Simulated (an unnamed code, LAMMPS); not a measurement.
# A ladder of settings on glassy 96GeO2-4CaO (mol %) (71 atoms), part 2 of 4

One fixed geometry of glassy 96GeO2-4CaO (mol %) (71 atoms) is solved on a ladder of settings. A setting counts as converged where the r.m.s. difference of forces stays under 1 % of the r.m.s. force.

unnamed code; Kohn-Sham DFT, PBE, PAW (set soft_2), plane waves.

The cell: 23 Ge, 1 Ca and 47 O. The quench rate of 500 K/ps is many orders above laboratory rates. The network of bonds at the start is that of the classical potential that made the cell. Only the Γ point is sampled in the main run, in a cell whose shortest periodic width is 10 Å.

So far. Step 3 (Plane-wave single point): The r.m.s. force component of 1.3 eV/Å and the pressure of 5.5 GPa set the scale for the differences below.

## 4. Charge +1 (smearing 0.025 eV, spin polarised)

One electron is taken out with the atoms held, which probes the frontier levels; spin is allowed. Besides, the occupations change to fermi-dirac smearing of 0.025 eV.

File input.yaml:

```yaml
crystal:
  lattice:
    - [10.4603, 0.0, 0.0]
    - [0.0, 10.4603, 0.0]
    - [0.0, 0.0, 10.4603]
  atoms:
    [... the 71 atom lines of step 3 ...]
total_charge: 1
kpoints:
  mp_grid: { grid: [1, 1, 1] }
hamiltonian:
  xc: pbe
scf:
  occupations: { method: fermi_dirac, width: 0.025 }
  lower_state_search: "off"
output:
  forces: true
  stress: true
  populations: true
  dos:
    method: { smearing: { sigma: 0.15 } }
    de: 0.1
    projected: { site_lists: { Ca: [Ca], Ge: [Ge], O: [O] } }
  eigenvalues: true
  write_density: true
  write_potential: true
  volumetric_format: npy
magnetization:
  spin_polarized: true
```

Launch:

```console
dft run input.yaml --threads 4 --pin off --max-ram 8192MiB --backend cpu --events-out ev --progress --plain --runs-dir out
```

Numbers of over 12 decimals in the logs are rounded to 6 here.

Log:

```text
[...]
Crystal: 71 atoms, lattice volume = 1144.544 Å³
Basis set: ecut = 420 eV, 22335 PW (Γ), exchange–correlation on 144×144×144 points (8 copies of the dense FFT grid, shifted against one another)
Bands: 378, of which v1, the nominal top of the filled ones, is band 307 counted from 1 (306 counted from 0)
Symmetry: 1 space group operations
[...]
k-points: 1
[...]
SCF iter   1: F=—  HF=-127284.577721 eV  |F-HF|=—  |Δ(HF+E_count)|=         —  Δρ=4.89e-2 (↑4.89e-2 ↓4.89e-2)  dr2=8.48e1  dr2_m=0.00e0  M=0.000 μB ∫|m|=0.000 μB  β_m=0.30  ethr=3.10e-3  ⟨swp⟩=7.0  Hψ=1563  notcnv=0  defer=44
[...]
spin=Collinear: Resta preconditioning applied to the charge; magnetization (m = ρ↑ − ρ↓) channel mixes plain (no charge-response kernel on spin).
SCF iter   2: F=—  HF=-127265.390526 eV  |F-HF|=—  |Δ(HF+E_count)|=    1.92e1  Δρ=2.82e-2 (↑2.82e-2 ↓2.82e-2)  dr2=2.65e1  dr2_m=0.00e0  M=0.000 μB ∫|m|=0.000 μB  β_m=0.45  ethr=3.10e-3  ⟨swp⟩=3.0  Hψ=637  notcnv=0  defer=64
SCF iter   3: F=—  HF=-127260.517177 eV  |F-HF|=—  |Δ(HF+E_count)|=    4.87e0  Δρ=1.62e-2 (↑1.62e-2 ↓1.62e-2)  dr2=1.24e1  dr2_m=0.00e0  M=0.000 μB ∫|m|=0.000 μB  β_m=0.43  ethr=3.10e-3  ⟨swp⟩=4.0  Hψ=1075  notcnv=0  defer=63
[...]
SCF iter  35: F=-127258.333170 eV  HF=-127258.333170 eV  |F-HF|=3.19e-8  |Δ(HF+E_count)|=  9.90e-10  Δρ=1.41e-6 (↑2.11e-7 ↓1.41e-6)  dr2=3.73e-8  dr2_m=5.59e-9  M=0.960 μB ∫|m|=1.055 μB  β_m=0.32  ethr=1.18e-11  ⟨swp⟩=6.0  Hψ=3333  notcnv=0
SCF iter  36: F=-127258.333170 eV  HF=-127258.333170 eV  |F-HF|=3.74e-9  |Δ(HF+E_count)|=  4.22e-10  Δρ=4.71e-7 (↑1.44e-7 ↓4.71e-7)  dr2=4.54e-9  dr2_m=5.44e-10  M=0.960 μB ∫|m|=1.055 μB  ethr=6.09e-12  ⟨swp⟩=6.0  Hψ=3170  notcnv=0
SCF 1 converged in 36 iterations: F = -127258.333170 eV  dr2 = 4.54e-9
[...]
SCF converged after 36 iterations
Magnetization: 0.9597 μB (306.9798 up, 306.0202 down)
Absolute magnetization: 1.0559 μB (∫|ρ↑−ρ↓|, with the PAW one-centre terms)
[...]
Per-site moments (μB) at R_I (Å): [(-7.836577743281544e-5, 0.707076), (-0.000309199, 0.687797), (-2.839609678956361e-5, 0.707438), (-0.000111759, 0.699226), (-2.3194914675080995e-5, [...]
Free energy (F): -127258.333170 eV
[...]
Internal energy: -127258.283537 eV  (E = F + TS)
E sigma→0 (E₀):  -127258.308354 eV
Entropy (-TS):   -0.049633 eV (-0.699 meV/atom)
Fermi energy:    2.721062 eV
[...]
Σ components = -127258.333170   (vs F -127258.333170, Δ=0.00e0)
--- Forces (eV/Å), atoms counted from 1 ---
  atom   1  Ge    -0.51517163    -0.66588364    -0.19089895
  atom   2  Ge     0.50717667    -1.82887271    -0.61578946
  atom   3  Ge    -0.75054167     0.75707958    -0.50531475
  atom   4  Ge     1.52195537     0.04752915     0.59198722
[...]
atom  71  O      0.54919039    -0.51767709    -1.12146176
  max |Σ_I F_I| component: 1.87e-5 eV/Å
--- Stress (GPa, compression-positive) ---
        5.335378      -1.492977      -0.022591
       -1.492977       5.853723       1.097490
       -0.022591       1.097490       6.070760
  P = ⅓ Tr σ = 5.7533 GPa (57.533 kbar)
--- Band table (eV) ---
[...]
--- Löwdin populations: 71 sites ---
  site symbol       q [e]    m [muB]
     0     Ge     12.3257    -0.0008
     1     Ge     12.3142    -0.0036
     2     Ge     12.3503    -0.0004
[...]
70      O      6.7644     0.0084
  spilling = 0.005317 (of n_electrons = 613.000000)
```

Run time: 48 s. Hardware: 4 threads of Intel Xeon 6975P-C (Granite Rapids), shared host; peak memory 2.5 GiB; 3 min of CPU time.

The program notes that spin was on with no starting moments.

Keys that differ from the reference: magnetization.spin_polarized = true, scf.lower_state_search = "off", scf.occupations.method = "fermi_dirac", scf.occupations.width = 0.025 and total_charge = 1.

Forces differ from the reference by 208 meV/Å r.m.s., 16 % of their size. It took 48 s and 36 cycles; the reference's time can't be set against it, since the two runs asked for unlike analyses. The charged cell sits on a uniform background, and 4 levels, counted over both spins, are partly filled, with a moment of 0.96 μB; smearing, self-interaction or a start without moments can each leave the charge so.

Numbers from this run:

```
free energy                             : -127258.3332 eV
free energy per atom                    : -1792.3709 eV/atom
SCF cycles                              : 36
pressure                                : 5.753 GPa
r.m.s. force component                  : 1.232 eV/Å
longest force                           : 4.36 eV/Å
Fermi energy                            : 2.721 eV
levels partly filled by over 2 per cent : 4
total moment                            : 0.9597 μB
absolute moment                         : 1.056 μB
spilling of the projection              : 0.005317
```

Length of the force by element and coordination:

| element | coordination | atoms | mean length of the force (eV/Å) | spread | least | most |
| --- | --- | --- | --- | --- | --- | --- |
| Ca | all | 1 | 0.372 | 0 | 0.372 | 0.372 |
| Ge | all | 23 | 2.29 | 0.964 | 0.706 | 4.36 |
| Ge | 4 | 22 | 2.32 | 0.970 | 0.706 | 4.36 |
| Ge | 5 | 1 | 1.48 | 0 | 1.48 | 1.48 |
| O | all | 47 | 1.82 | 0.748 | 0.350 | 3.29 |
| O | 2 | 43 | 1.79 | 0.763 | 0.350 | 3.29 |
| O | 3 | 4 | 2.13 | 0.453 | 1.60 | 2.73 |

Löwdin charges by element and coordination (they lack the spilled electrons, 0.046 e an atom on average):

| element | coordination | atoms | mean charge (e) | spread | least | most |
| --- | --- | --- | --- | --- | --- | --- |
| Ca | all | 1 | 1.82 | 0 | 1.82 | 1.82 |
| Ge | all | 23 | 1.66 | 0.0258 | 1.61 | 1.69 |
| Ge | 4 | 22 | 1.66 | 0.0244 | 1.61 | 1.69 |
| Ge | 5 | 1 | 1.61 | 0 | 1.61 | 1.61 |
| O | all | 47 | -0.758 | 0.0263 | -0.849 | -0.714 |
| O | 2 | 43 | -0.753 | 0.0206 | -0.849 | -0.714 |
| O | 3 | 4 | -0.814 | 0.0111 | -0.828 | -0.799 |

Magnetic moments by element and coordination:

| element | coordination | atoms | mean moment (μB) | spread | least | most |
| --- | --- | --- | --- | --- | --- | --- |
| Ca | all | 1 | -3.0e-4 | 0 | -3.0e-4 | -3.0e-4 |
| Ge | all | 23 | -2.0e-4 | 3.0e-4 | -8.0e-4 | 3.0e-4 |
| Ge | 4 | 22 | -2.0e-4 | 3.0e-4 | -8.0e-4 | 3.0e-4 |
| Ge | 5 | 1 | -1.0e-4 | 0 | -1.0e-4 | -1.0e-4 |
| O | all | 47 | 0.0166 | 0.0299 | -4.0e-4 | 0.132 |
| O | 2 | 43 | 0.0179 | 0.0309 | -4.0e-4 | 0.132 |
| O | 3 | 4 | 0.0021 | 0.0023 | 2.0e-4 | 0.006 |

States in the cell by windows of 1 eV, zero at the Fermi level; the larger projections on atomic orbitals stand beside the total:

| from (eV) | to (eV) | total up | total down | O p | Ge p | Ge s |
| --- | --- | --- | --- | --- | --- | --- |
| -10 | -9 | 5.3 | 5.2 | 6.0 | 0.4 | 3.5 |
| -9 | -8 | 4.6 | 4.6 | 5.4 | 0.6 | 2.5 |
| -8 | -7 | 6.3 | 6.3 | 7.8 | 1.2 | 2.6 |
| -7 | -6 | 5.5 | 5.5 | 7.2 | 1.5 | 1.6 |
| -6 | -5 | 11.7 | 11.5 | 17.2 | 5.3 | 0.2 |
| -5 | -4 | 11.8 | 12.0 | 17.7 | 5.4 | 0.1 |
| -4 | -3 | 8.6 | 8.2 | 13.5 | 1.8 | 0.2 |
| -3 | -2 | 23.7 | 23.7 | 41.5 | 3.2 | 0.3 |
| -2 | -1 | 33.1 | 32.7 | 62.3 | 1.7 | 0.2 |
| -1 | 0 | 30.0 | 29.6 | 57.8 | 0.8 | 0.1 |
| 0 | 1 | 0.3 | 1.6 | 1.8 | 0.0 | 0.0 |
| 1 | 2 | 0.1 | 0.1 | 0.0 | 0.0 | 0.1 |
| 2 | 3 | 0.9 | 0.9 | 0.2 | 0.1 | 1.0 |
| 3 | 4 | 2.3 | 2.3 | 0.8 | 0.8 | 2.1 |
| 4 | 5 | 5.5 | 5.4 | 2.1 | 1.9 | 4.5 |

Between -26 and -10 eV lie 330 more states.

The levels nearest the highest filled one (over half full), pooled over k-points and spins:

| level less the highest filled one (eV) | occupation |
| --- | --- |
| -0.140 | 0.997 |
| -0.0965 | 0.981 |
| -0.0908 | 0.977 |
| -0.0427 | 0.859 |
| -0.0147 | 0.665 |
| 0 | 0.524 |
| 2.12 | 0 |
| 2.13 | 0 |
| 3.64 | 0 |
| 3.65 | 0 |
| 3.73 | 0 |
| 3.74 | 0 |

Spin density in the ab plane at fractional z = 0.730, with atoms of Ge and Ca and O within 0.2 Å of it.

Values in e/Å³, 13 rows by 16 columns, each cell a mean:
```
0.00 0.00 0.00 0.00 0.00 0.00 0.00 0.00 0.02 0.02 0.00 0.00 0.00 0.03 0.01 0.00
0.00 0.00 0.00 0.00 0.00 0.00 0.00 0.00 0.00 0.01 0.00 0.00 0.02 0.14 0.05 0.00
0.00 0.00 0.00 0.00 0.00 0.00 0.00 0.00 0.00 0.00 0.00 0.00 0.00 0.00 0.00 0.00
0.00 0.00 0.00 0.00 0.00 0.00 0.00 0.00 0.00 0.00 0.00 0.00 0.00 0.00 0.00 0.00
0.00 0.00 0.00 0.00 0.00 0.00 0.00 0.00 0.00 0.00 0.00 0.00 0.00 0.00 0.00 0.01
0.00 0.00 0.00 0.00 0.00 0.00 0.00 0.00 0.00 0.00 0.00 0.00 0.00 0.00 0.00 0.00
0.00 0.00 0.00 0.00 0.00 0.00 0.00 0.00 0.00 0.00 0.00 0.00 0.00 0.00 0.00 0.00
0.00 0.00 0.00 0.00 0.00 0.00 0.00 0.00 0.00 0.00 0.00 0.00 0.01 0.00 0.00 0.00
0.00 0.00 0.00 0.00 0.00 0.00 0.00 0.00 0.00 0.00 0.00 0.00 0.00 0.00 0.00 0.00
0.00 0.00 0.00 0.00 0.00 0.00 0.00 0.00 0.00 0.00 0.00 0.00 0.00 0.00 0.00 0.00
0.00 0.00 0.00 0.00 0.00 0.00 0.00 0.00 0.00 0.00 0.00 0.00 0.00 0.00 0.00 0.00
0.00 0.00 0.00 0.00 0.00 0.00 0.00 0.00 0.00 0.00 0.00 0.00 0.00 0.00 0.00 0.00
0.00 0.00 0.00 0.00 0.00 0.00 0.00 0.00 0.00 0.00 0.00 0.00 0.00 0.00 0.00 0.00
```
Columns run along a (10.5 Å), rows up along b (10.5 Å). Atoms in or near the plane, at fractional coordinates: Ge at (0.42, 0.87), Ge at (0.72, 0.01), Ca at (0.01, 0.39), O at (0.50, 0.43), O at (0.83, 0.88), O at (0.57, 0.94), O at (0.46, 0.71), O at (0.97, 0.65).

Valence density in the ab plane at fractional z = 0.730, with atoms of Ge and Ca and O within 0.2 Å of it. It is the smooth field of the valence electrons, not physical close to the nuclei.

Ten steps, logarithmic in the rise over the least value, from '0' (0 e/Å³) to '9' (34 e/Å³), each cell a mean:
```
00000000000111245533664221000
10000000001453346532122443110
21100000013796334321013565322
53100000003796211100002554336
73100000001333210000001222247
32000000000234420000000000124
31000000000256531000000000133
42000000000245531000000001255
52000000000123322101100001356
21000000000001233211110000133
00000000000001233100000000001
00000000000012222100000000000
32100000000024542100000110012
55310011100125653100000111125
65410111112224442000000000135
54200001125642210000000000024
21000000125641000000000000001
00000000012320000000000000000
00000000001100000000000000000
00000000000000000000000000000
00000000000000000000000000000
00000000000000000000111000000
00000000000000000013664100000
00000000000000122224996200000
```
Columns run along a (10.5 Å), rows up along b (10.5 Å). Atoms in or near the plane, at fractional coordinates: Ge at (0.42, 0.87), Ge at (0.72, 0.01), Ca at (0.01, 0.39), O at (0.50, 0.43), O at (0.83, 0.88), O at (0.57, 0.94), O at (0.46, 0.71), O at (0.97, 0.65).

## 5. Cutoff 300 eV

A lower cutoff means fewer plane waves; the question is what that does to the forces. It goes from 420 to 300 eV.

input.yaml, the sections that differ from step 4:

```yaml
scf:
  occupations: { method: fixed }
output:
  forces: true
  stress: true
  populations: intrinsic
  dos:
    method: { smearing: { sigma: 0.15 } }
    de: 0.1
    projected: { site_lists: { Ca: [Ca], Ge: [Ge], O: [O] } }
  eigenvalues: true
basis:
  ecutwfc: "300 eV"
# crystal, kpoints, hamiltonian: as in step 4
# total_charge: removed
# magnetization: removed
```

Log:

```text
Warning: basis.ecutwfc = 300 eV is below the records' recommended 420 eV, and the density's cutoff is lower with it unless basis.ecutrho_ratio is high enough to keep the records' density cutoff: compare with a run at a higher cutoff
[...]
Crystal: 71 atoms, lattice volume = 1144.544 Å³
Basis set: ecut = 300 eV, 13517 PW (Γ), exchange–correlation on 120×120×120 points (8 copies of the dense FFT grid, shifted against one another)
Bands: 378, of which v1, the nominal top of the filled ones, is band 307 counted from 1 (306 counted from 0)
Symmetry: 1 space group operations
[...]
k-points: 1
[...]
SCF iter   1: F=—  HF=-127230.537962 eV  |F-HF|=—  |Δ(HF+E_count)|=         —  Δρ=1.68e-2  dr2=8.50e-1  ethr=1.77e-3  ⟨swp⟩=5.0  Hψ=1241  notcnv=0  defer=68
[...]
SCF iter   9: F=-127230.424696 eV  HF=-127230.424696 eV  |F-HF|=1.20e-8  |Δ(HF+E_count)|=   3.14e-8  Δρ=1.17e-6  dr2=1.58e-8  ethr=1.63e-11  ⟨swp⟩=2.0  Hψ=1167  notcnv=0
SCF 1 converged in 9 iterations: F = -127230.424696 eV  dr2 = 1.58e-8
[...]
SCF converged after 9 iterations
Free energy (F): -127230.424696 eV
[...]
Internal energy: -127230.424696 eV  (E = F + TS)
E sigma→0 (E₀):  -127230.424696 eV
Fermi energy:    3.175469 eV
[...]
--- Forces (eV/Å), atoms counted from 1 ---
  atom   1  Ge    -0.26787062    -0.70615334    -0.08707922
  atom   2  Ge     0.76467800    -1.81030994    -1.04963121
  atom   3  Ge    -0.85347389     0.83913687    -0.49832842
  atom   4  Ge     1.54933335    -0.08724325     0.77211103
  atom   5  Ge     2.73303156     0.11067039    -0.96179875
  atom   6  Ge    -2.73673561     0.76764608    -2.95093096
  atom   7  Ge     1.30411145    -0.55816190    -0.32420009
  atom   8  Ge    -1.64888743    -1.75873702     0.41981914
  atom   9  Ge    -0.81902358    -2.06153217    -0.35140146
  atom  10  Ge     2.83942472    -0.47282857    -0.53754387
  atom  11  Ge    -0.51578154     3.22566130    -2.23103895
  atom  12  Ge     1.33896981     2.62525685    -2.42005851
  atom  13  Ge     0.41572375     0.98355719     0.44093923
  atom  14  Ge    -0.30368772    -1.53751169    -0.73845764
[...]
atom  70  O     -0.20302564    -2.67007470    -0.11398062
  atom  71  O      0.42519046    -0.47315960    -1.29001315
  max |Σ_I F_I| component: 8.31e-5 eV/Å
--- Stress (GPa, compression-positive) ---
        6.200160      -1.355230      -0.059365
       -1.355231       6.838932       1.045970
       -0.059365       1.045970       6.789717
  P = ⅓ Tr σ = 6.6096 GPa (66.096 kbar)
--- Band table (eV) ---
[...]
--- intrinsic populations: 71 sites ---
  site symbol       q [e]
     0     Ge     12.3374
     1     Ge     12.3344
     2     Ge     12.3648
[...]
70      O      6.8352
  spilling = -0.000000 (of n_electrons = 614.000000)
```

Elapsed: 9.2 s, on 4 threads; peak memory 1.1 GiB; 32 s of CPU time.

The program notes that the cutoff lies under the one recommended for these potentials.

Forces differ from the reference by 58 meV/Å r.m.s., 4.5 % of their size, over a tolerance of 1 %; the energy by +352 meV/atom, the pressure by +1.1 GPa and the gap by -0.043 eV. The setting is coarser than the default on purpose.

## 6. Support functions medium

With localised support functions most steps grow linearly with size, though the diagonalisation grows faster unless the density matrix is cut; this run measures error and cost at this size. Besides, the program derives a nominal cutoff of 464 eV for this run, against the reference's 420.

This step: Kohn-Sham DFT, PBE, PAW (set soft_2), localised support functions (medium) (unnamed code).

input.yaml, the sections that differ from step 5:

```yaml
scf:
  occupations: { method: fixed }
  eigensolver: { kind: { support_functions: { accuracy: medium } } }
  max_iter: 150
output:
  forces: true
  stress: true
  populations: true
  dos:
    method: { smearing: { sigma: 0.08 } }
    de: 0.1
    projected: { site_lists: { Ca: [Ca], Ge: [Ge], O: [O] } }
  eigenvalues: true
# crystal, kpoints, hamiltonian: as in step 5
# basis: removed
```

Log:

```text
Warning: scf.eigensolver.kind.support_functions: disabling space-group detection — the functions' gradient is summed over unrotated k-points, so no spatial operation reduces the k-mesh or symmetrises the density; time reversal is kept, so that k and −k are solved as one point where they differ and the mesh holds both, and exact exchange and, on two spinor components, a DFT+U term hold to it where the run has them: [...]
Warning: basis.ecutwfc = 464 eV, auto-derived: no grid that the accuracy of the support functions lays serves the files at the lower one that their records recommend; a deck with other species or settings can derive another value
settings of this run that can trade accuracy for cost: scf.eigensolver.kind.support_functions [...]
[...]
Crystal: 71 atoms, lattice volume = 1144.544 Å³
Basis set: ecut = 464 eV, 25821 PW (Γ), exchange–correlation on 150×150×150 points (8 copies of the dense FFT grid, shifted against one another)
Bands: 369, of which v1, the nominal top of the filled ones, is band 307 counted from 1 (306 counted from 0)
Symmetry: 1 space group operations
k-points: 1
[...]
SCF iter   1: F=—  HF=-127240.429046 eV  |F-HF|=—  |Δ(HF+E_count)|=         —  Δρ=1.04e-1  dr2=8.59e1  ethr=1.00e-1
[...]
SCF iter  15: F=—  HF=-127255.969667 eV  |F-HF|=—  |Δ(HF+E_count)|=   9.80e-4  Δρ=1.03e-5  dr2=7.03e-7  ethr=3.60e-10  κ⁻¹=6.4e-5(r=7)
SCF iter  16: F=-127255.971297 eV  HF=-127255.971298 eV  |F-HF|=9.02e-7  |Δ(HF+E_count)|=   1.63e-3  Δρ=4.94e-6  dr2=1.74e-7  ethr=1.14e-10
SCF 1 converged in 16 iterations: F = -127255.987562 eV  dr2 = 1.74e-7
[...]
output.dos: on the support functions the solved levels are converged up to 7.735 eV from the Fermi level, so that the curves end at 7.187 eV, below the run's highest bands: a larger scf.n_extra_bands or scf.max_iter (beside forces or a stress its default or more) can extend them
SCF converged after 16 iterations
Stability not checked: this state was not tested for a lower state beside it, because the mixer in use, unlike msr1, does not test its closes by its own steps (another_mixer; see scf.mixing.algorithm and scf.lower_state_search)
Free energy (F): -127255.987562 eV
[...]
Internal energy: -127255.987562 eV  (E = F + TS)
E sigma→0 (E₀):  -127255.987562 eV
Fermi energy:    3.180754 eV
[...]
Σ components = -127255.987562   (vs F -127255.987562, Δ=0.00e0)
--- Forces (eV/Å), atoms counted from 1 ---
  atom   1  Ge    -0.33304423    -0.64862447    -0.17841824
  atom   2  Ge     0.81151472    -1.84196481    -1.11522181
  atom   3  Ge    -0.85242655     0.90561587    -0.53670361
  atom   4  Ge     1.57593917    -0.09660630     0.82147128
[...]
atom  71  O      0.48263917    -0.41911092    -1.23006157
  max |Σ_I F_I| component: 1.47e-3 eV/Å
--- Stress (GPa, compression-positive) ---
        4.975972      -1.400157      -0.109202
       -1.400158       5.648972       1.089042
       -0.109203       1.089044       5.566346
  P = ⅓ Tr σ = 5.3971 GPa (53.971 kbar)
--- Band table (eV) ---
[...]
--- Löwdin populations: 71 sites ---
  site symbol       q [e]
     0     Ge     12.3318
     1     Ge     12.3285
     2     Ge     12.3591
[...]
70      O      6.7720
  spilling = 0.005414 (of n_electrons = 614.000000)
[...]
```

Elapsed: 2.4 min, on 4 threads; peak memory 3 GiB.

The program notes that the band table was not solved further than the SCF left it and it switched symmetry off.

Keys that differ from the reference: support_functions.accuracy = "medium" and scf.max_iter = 150.

Forces differ from the reference by 4.8 meV/Å r.m.s., 0.38 % of their size, within a tolerance of 1 %; the energy by -8.2 meV/atom and the pressure by -0.095 GPa. It took 2.4 min and 16 cycles; the reference's time can't be set against it, since the two runs asked for unlike analyses.

(Continued in part 3 of 4.)

[Logs are printed without paths, hosts, clocks, repeated set-up lines and the standing remarks that a program may print on its own settings, such as how far it seeks lower states.]

[Hosts, paths, dates, database ids (printed as entryN), source tags and the programs' standing remarks are cut or masked in the printed files.]
